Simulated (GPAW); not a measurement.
## 1T-MnCl2 monolayer in an electric field

How does 1T-MnCl2 monolayer screen a perpendicular field?

Calculated with GPAW 26.7.0; GPAW, PAW setups; layer in a repeated cell with vacuum, relaxation of atoms and in-plane cell, in the first sound run; inputs show where later runs differ.

### 1. Starting point

The cell holds 3 atoms: 2 Cl and 1 Mn. Its edges and angles: a = 3.720 Å, b = 3.720 Å, c = 15.959 Å, α = 90.0°, β = 90.0°, γ = 120.0°. Vacuum lies along c.

### 2. Relaxation

Forces are removed first; all later runs use this geometry.

run.py reads:

```python
import json
import numpy as np
from ase import Atoms
from ase.filters import FrechetCellFilter
from ase.optimize import BFGS
from gpaw import GPAW, PW

slab = Atoms(
    ['Cl', 'Mn', 'Cl'],
    positions=[
        [1.86000, 1.07387, 7.00000],
        [0.00000, 0.00000, 7.97937],
        [-0.00000, 2.14774, 8.95873]],
    cell=[[3.72, 0.0, 0.0], [-1.86, 3.22161, 0.0], [0.0, 0.0, 15.9587]],
    pbc=[True, True, True],
    magmoms=[0.0, 4.0, 0.0])

slab.calc = GPAW(mode=PW(600), xc='PBE', kpts={'size': (9, 9, 1), 'gamma': True},
                 occupations={'name': 'fermi-dirac', 'width': 0.05}, nbands='160%',
                 convergence={'density': 1e-05}, maxiter=200,
                 symmetry={'tolerance': 1e-3}, txt='slab.txt')
result = {}
# The in-plane cell is free; stress needs a cell that repeats along all three vectors
path = []
opt = BFGS(FrechetCellFilter(slab, mask=[1, 1, 0, 0, 0, 1]), maxstep=0.2)
opt.attach(lambda: path.append((slab.get_potential_energy(), slab.positions.tolist(), slab.get_forces().tolist())))
result['relaxed'] = bool(opt.run(fmax=0.02, steps=45))
result['path'] = path
result['cell'] = slab.cell.tolist()
print('in-plane lattice', slab.cell.cellpar().round(4)[[0, 1, 5]])
energy = slab.get_potential_energy()
fermi = slab.calc.get_fermi_level()
v = slab.calc.get_electrostatic_potential().mean((0, 1)) - fermi
n = slab.calc.get_pseudo_density().mean((0, 1))
L = slab.cell[2, 2]
z = np.arange(len(v)) * L / len(v)
low, high = slab.positions[:, 2].min(), slab.positions[:, 2].max()
below, above = np.interp([low - 4.8, high + 4.8], z, v)
slopes = [np.interp(x, z, np.gradient(v, z)) for x in (low - 4.8, high + 4.8)]
eps = np.array([[slab.calc.get_eigenvalues(k, s) for k in range(len(slab.calc.get_ibz_k_points()))]
                for s in range(slab.calc.get_number_of_spins())]) - fermi
top, bottom = eps[eps < 0].max(), eps[eps > 0].min()
dipole = slab.get_dipole_moment()[2]
print(f'energy {energy:.4f} eV, Fermi level {fermi:.4f} eV, dipole {dipole:.5f} e A')
print(f'potential 4.8 A off the faces, from the Fermi level: lower {below:.4f} eV, upper {above:.4f} eV')
print(f'slope of the potential there: lower {slopes[0]:.5f}, upper {slopes[1]:.5f} eV/A')
print(f'nearest levels on the mesh: {top:.4f} and {bottom:.4f} eV')
print('magnetic moment', round(slab.get_magnetic_moment(), 3))
result.update(energy=energy, fermi=fermi, dipole=dipole, below=below, above=above, slopes=slopes, edges=[top, bottom],
              z=z.tolist(), v=v.tolist(), n=n.tolist(), positions=slab.positions.tolist(),
              forces=slab.get_forces(apply_constraint=False).tolist(), moments=slab.get_magnetic_moments().tolist())
json.dump(result, open('result.json', 'w'))
```

The run is started by

```
> OMP_NUM_THREADS=1 OPENBLAS_NUM_THREADS=1 python run.py
```

The program printed:

```text
Step          Energy          fmax
BFGS:    0      -15.226687        3.331736
BFGS:    1      -15.661563        2.557115
BFGS:    2      -16.289418        0.856801
BFGS:    3      -16.349218        0.429028
BFGS:    4      -16.364373        0.435338
BFGS:    5      -16.378443        0.503454
BFGS:    6      -16.407342        0.528815
BFGS:    7      -16.438888        0.415969
BFGS:    8      -16.462014        0.189023
BFGS:    9      -16.468487        0.043781
BFGS:   10      -16.468869        0.002558
in-plane lattice [  3.7133   3.7133 120.    ]
energy -16.4689 eV, Fermi level -2.1080 eV, dipole 0.00035 e A
potential 4.8 A off the faces, from the Fermi level: lower 5.4030 eV, upper 5.4019 eV
slope of the potential there: lower 0.00027, upper 0.00032 eV/A
nearest levels on the mesh: -0.9041 and 0.9064 eV
magnetic moment 5.0
```

The job ended after 18 min (1 thread of Arm Neoverse V1, shared host; peak memory 0.46 GiB).

Numbers from this step:

* dipole along the normal: 3.45e-4 e·Å
* levels nearest the Fermi level on the mesh: -0.9041, 0.9064 eV from the Fermi level
* site moments: 0.06945, 4.360, 0.06945 μB
* sum of the site moments: 4.499 μB

The electrostatic potential energy of an electron (without an applied field's), less the Fermi level, planar mean by z:

z (Å), electrostatic potential energy of an electron (without an applied field's), less the Fermi level, planar mean (eV) and a bar from the least value:
```
      0.0        5.4 ##############################
      0.5        5.4 ##############################
      1.0        5.4 ##############################
      1.5        5.4 ##############################
      2.0        5.4 ##############################
      2.5        5.4 ##############################
      3.0        5.4 ##############################
      3.5        5.4 ##############################
      4.0        5.4 ##############################
      4.5        5.4 ##############################
      5.0        5.2 ##############################
      5.5        4.4 ############################
      6.0        0.2 #####################
      6.5      -12.2 
      7.0       -6.3 ##########
      7.5       -4.9 ############
      8.0       -9.1 #####
      8.5       -4.5 #############
      9.0       -7.1 #########
      9.5      -11.3 #
     10.0        0.8 ######################
     10.5        4.6 #############################
     11.0        5.2 ##############################
     11.5        5.4 ##############################
     12.0        5.4 ##############################
     12.5        5.4 ##############################
     13.0        5.4 ##############################
     13.5        5.4 ##############################
     14.0        5.4 ##############################
     14.5        5.4 ##############################
     15.0        5.4 ##############################
     15.5        5.4 ##############################
```

Table of pseudo valence density, planar mean by z:

```
z (Å)  pseudo valence density, planar mean (e/Å³)
  3.5                                      7.6e-5
  4.0                                      3.9e-4
  4.5                                     0.00208
  5.0                                      0.0114
  5.5                                      0.0628
  6.0                                       0.268
  6.5                                       0.385
  7.0                                       0.429
  7.5                                       0.563
  8.0                                        1.50
  8.5                                       0.506
  9.0                                       0.433
  9.5                                       0.386
 10.0                                       0.245
 10.5                                      0.0550
 11.0                                     0.00996
 11.5                                     0.00183
 12.0                                      3.5e-4
 12.5                                      6.7e-5
```

Site moment by atom:

```
atom  site moment (μB)
 Cl1              0.07
 Mn2              4.36
 Cl3              0.07
```

The relaxation lowered the energy of the cell by 1.24 eV (energies extrapolated to zero smearing; the optimiser's log prints free energies). The largest force left on a free atom is 0.0024 eV/Å.

### 3. Plane waves, PBE

With the geometry fixed, the planar mean of the potential gives the vacuum level on each side.

This step: GPAW, PAW setups; slab in vacuum (GPAW 26.7.0).

The cell differs from the one that the last finished run ended in (c 15.959 → 16.776 Å).

Edit run.py of step 2 so:

```diff
@@ -3,4 +3,2 @@
 from ase import Atoms
-from ase.filters import FrechetCellFilter
-from ase.optimize import BFGS
 from gpaw import GPAW, PW
@@ -10,22 +8,15 @@
     positions=[
-        [1.86000, 1.07387, 7.00000],
-        [0.00000, 0.00000, 7.97937],
-        [-0.00000, 2.14774, 8.95873]],
-    cell=[[3.72, 0.0, 0.0], [-1.86, 3.22161, 0.0], [0.0, 0.0, 15.9587]],
-    pbc=[True, True, True],
+        [1.85663, 1.07193, 7.00000],
+        [-0.00000, 0.00000, 8.38794],
+        [0.00000, 2.14385, 9.77588]],
+    cell=[[3.71326, 0.0, 0.0], [-1.85663, 3.21578, 0.0], [0.0, 0.0, 16.7759]],
+    pbc=[True, True, False],
     magmoms=[0.0, 4.0, 0.0])
 
-slab.calc = GPAW(mode=PW(600), xc='PBE', kpts={'size': (9, 9, 1), 'gamma': True},
+slab.calc = GPAW(mode=PW(400), xc='PBE', kpts={'size': (9, 9, 1), 'gamma': True},
                  occupations={'name': 'fermi-dirac', 'width': 0.05}, nbands='160%',
                  convergence={'density': 1e-05}, maxiter=200,
+                 poissonsolver={'dipolelayer': 'xy'},
                  symmetry={'tolerance': 1e-3}, txt='slab.txt')
 result = {}
-# The in-plane cell is free; stress needs a cell that repeats along all three vectors
-path = []
-opt = BFGS(FrechetCellFilter(slab, mask=[1, 1, 0, 0, 0, 1]), maxstep=0.2)
-opt.attach(lambda: path.append((slab.get_potential_energy(), slab.positions.tolist(), slab.get_forces().tolist())))
-result['relaxed'] = bool(opt.run(fmax=0.02, steps=45))
-result['path'] = path
-result['cell'] = slab.cell.tolist()
-print('in-plane lattice', slab.cell.cellpar().round(4)[[0, 1, 5]])
 energy = slab.get_potential_energy()
```

The program printed:

```text
energy -16.3960 eV, Fermi level -2.2683 eV, dipole -0.00018 e A
potential 4.8 A off the faces, from the Fermi level: lower 5.4013 eV, upper 5.4042 eV
slope of the potential there: lower -0.00003, upper 0.00003 eV/A
nearest levels on the mesh: -0.9026 and 0.9051 eV
magnetic moment 5.0
```

Wall time 59 s (1 thread); peak memory 0.23 GiB.

This step gave:

* dipole along the normal: -1.83e-4 e·Å
* levels nearest the Fermi level on the mesh: -0.9026, 0.9051 eV from the Fermi level
* upper work function: 5.404 eV
* lower work function: 5.401 eV
* site moments: 0.06867, 4.359, 0.06867 μB
* upper ionisation energy: 6.307 eV
* sum of the site moments: 4.496 μB

The electrostatic potential energy of an electron (without an applied field's), less the Fermi level, planar mean by z:

z (Å), electrostatic potential energy of an electron (without an applied field's), less the Fermi level, planar mean (eV) and a bar from the least value:
```
        0        5.4 ##############################
        1        5.4 ##############################
        2        5.4 ##############################
        3        5.4 ##############################
        4        5.4 ##############################
        5        5.4 ##############################
        6        4.1 ############################
        7      -13.0 
        8       -5.9 ############
        9       -3.9 ###############
       10       -9.0 #######
       11        4.8 #############################
       12        5.4 ##############################
       13        5.4 ##############################
       14        5.4 ##############################
       15        5.4 ##############################
       16        5.4 ##############################
```

The pseudo valence density, planar mean by z:

z (Å), pseudo valence density, planar mean (e/Å³) and a bar:
```
        4       0.00 
        5       0.00 
        6       0.09 ####
        7       0.39 ################
        8       0.74 ##############################
        9       0.43 #################
       10       0.39 ################
       11       0.04 ##
       12       0.00 
       13       0.00
```

The layer is gapped, so the Fermi level lies somewhere inside the gap, set by smearing and numerics, and these work functions are no property of the material; the band edges below the vacuum level are. The potential is flat to 3.3e-5 eV/Å where it is read, so the vacuum is wide enough.

### 4. In a field

A uniform field along the normal polarises the slab; the atoms stay fixed, so this is the electronic response alone.

Edit run.py of step 3 so:

```diff
@@ -4,2 +4,3 @@
 from gpaw import GPAW, PW
+from gpaw.external import ConstantElectricField
 
@@ -19,2 +20,3 @@
                  poissonsolver={'dipolelayer': 'xy'},
+                 external=ConstantElectricField(-0.2, [0, 0, 1]),
                  symmetry={'tolerance': 1e-3}, txt='slab.txt')
```

The program printed:

```text
energy -16.4011 eV, Fermi level -2.2693 eV, dipole -0.05222 e A
potential 4.8 A off the faces, from the Fermi level: lower 5.0085 eV, upper 5.8001 eV
slope of the potential there: lower -0.00002, upper 0.00005 eV/A
nearest levels on the mesh: -0.9022 and 0.9049 eV
magnetic moment 5.0
```

Elapsed: 4 min, on 1 thread; peak memory 0.34 GiB.

This step gave:

* dipole along the normal: -0.05222 e·Å
* levels nearest the Fermi level on the mesh: -0.9022, 0.9049 eV from the Fermi level
* site moments: 0.06967, 4.359, 0.06768 μB
* potential below the slab, the applied field's own ramp left out: 5.008 eV from the Fermi level
* potential above the slab, the applied field's own ramp left out: 5.800 eV from the Fermi level

Electrostatic potential energy of an electron (without an applied field's), less the Fermi level, planar mean against z:

```
z (Å)  electrostatic potential energy of an electron (without an applied field's), less the Fermi level, planar mean (eV)
  0.0                                                                                                                5.40
  0.5                                                                                                                5.01
  1.0                                                                                                                5.01
  1.5                                                                                                                5.01
  2.0                                                                                                                5.01
  2.5                                                                                                                5.01
  3.0                                                                                                                5.01
  3.5                                                                                                                5.01
  4.0                                                                                                                5.01
  4.5                                                                                                                5.00
  5.0                                                                                                                4.97
  5.5                                                                                                                4.77
  6.0                                                                                                                3.71
  6.5                                                                                                               -1.81
  7.0                                                                                                               -13.2
  7.5                                                                                                               -5.07
  8.0                                                                                                               -5.98
  8.5                                                                                                               -8.77
  9.0                                                                                                               -3.86
  9.5                                                                                                               -8.91
 10.0                                                                                                               -8.70
 10.5                                                                                                                2.36
 11.0                                                                                                                5.15
 11.5                                                                                                                5.68
 12.0                                                                                                                5.78
 12.5                                                                                                                5.79
 13.0                                                                                                                5.80
 13.5                                                                                                                5.80
 14.0                                                                                                                5.80
 14.5                                                                                                                5.80
 15.0                                                                                                                5.80
 15.5                                                                                                                5.80
 16.0                                                                                                                5.80
 16.5                                                                                                                5.70
```

Force by atom:

```
atom  x (eV/Å)  y (eV/Å)  z (eV/Å)    size
 Cl1    0.0000   -0.0002    0.0482  0.0482
 Mn2    0.0000    0.0000   -0.0928  0.0928
 Cl3    0.0000    0.0002    0.0446  0.0446
```

The dipole is now -0.0522 e Å, against -1.8e-4 in the run without a field.

### 5. In a field

Edit run.py of step 4 so:

```diff
@@ -20,3 +20,3 @@
                  poissonsolver={'dipolelayer': 'xy'},
-                 external=ConstantElectricField(-0.2, [0, 0, 1]),
+                 external=ConstantElectricField(-0.1, [0, 0, 1]),
                  symmetry={'tolerance': 1e-3}, txt='slab.txt')
```

The program printed:

```text
energy -16.3972 eV, Fermi level -2.2689 eV, dipole -0.02611 e A
potential 4.8 A off the faces, from the Fermi level: lower 5.2057 eV, upper 5.6014 eV
slope of the potential there: lower -0.00003, upper 0.00004 eV/A
nearest levels on the mesh: -0.9021 and 0.9054 eV
magnetic moment 5.0
```

The job ended after 4 min (1 thread; peak memory 0.34 GiB).

This step gave:

| Item | Value |
| --- | --- |
| dipole along the normal | -0.02611 e·Å |
| levels nearest the Fermi level on the mesh | -0.9021, 0.9054 eV from the Fermi level |
| site moments | 0.06917, 4.359, 0.06817 μB |
| potential below the slab, the applied field's own ramp left out | 5.206 eV from the Fermi level |
| potential above the slab, the applied field's own ramp left out | 5.601 eV from the Fermi level |

Electrostatic potential energy of an electron (without an applied field's), less the Fermi level, planar mean against z:

```
z (Å)  electrostatic potential energy of an electron (without an applied field's), less the Fermi level, planar mean (eV)
    0                                                                                                                5.40
    1                                                                                                                5.21
    2                                                                                                                5.21
    3                                                                                                                5.21
    4                                                                                                                5.20
    5                                                                                                                5.16
    6                                                                                                                3.89
    7                                                                                                               -13.1
    8                                                                                                               -5.95
    9                                                                                                               -3.90
   10                                                                                                               -8.83
   11                                                                                                                4.97
   12                                                                                                                5.58
   13                                                                                                                5.60
   14                                                                                                                5.60
   15                                                                                                                5.60
   16                                                                                                                5.60
```

The dipole is now -0.0261 e Å, against -1.8e-4 in the run without a field.

[end of part 1 of 2]

[Logs are printed without paths, hosts, clocks, repeated set-up lines and the standing remarks that a program may print on its own settings, such as how far it seeks lower states.]

[Hosts, paths, dates, database ids (printed as entryN), source tags and the programs' standing remarks are cut or masked in the printed files.]
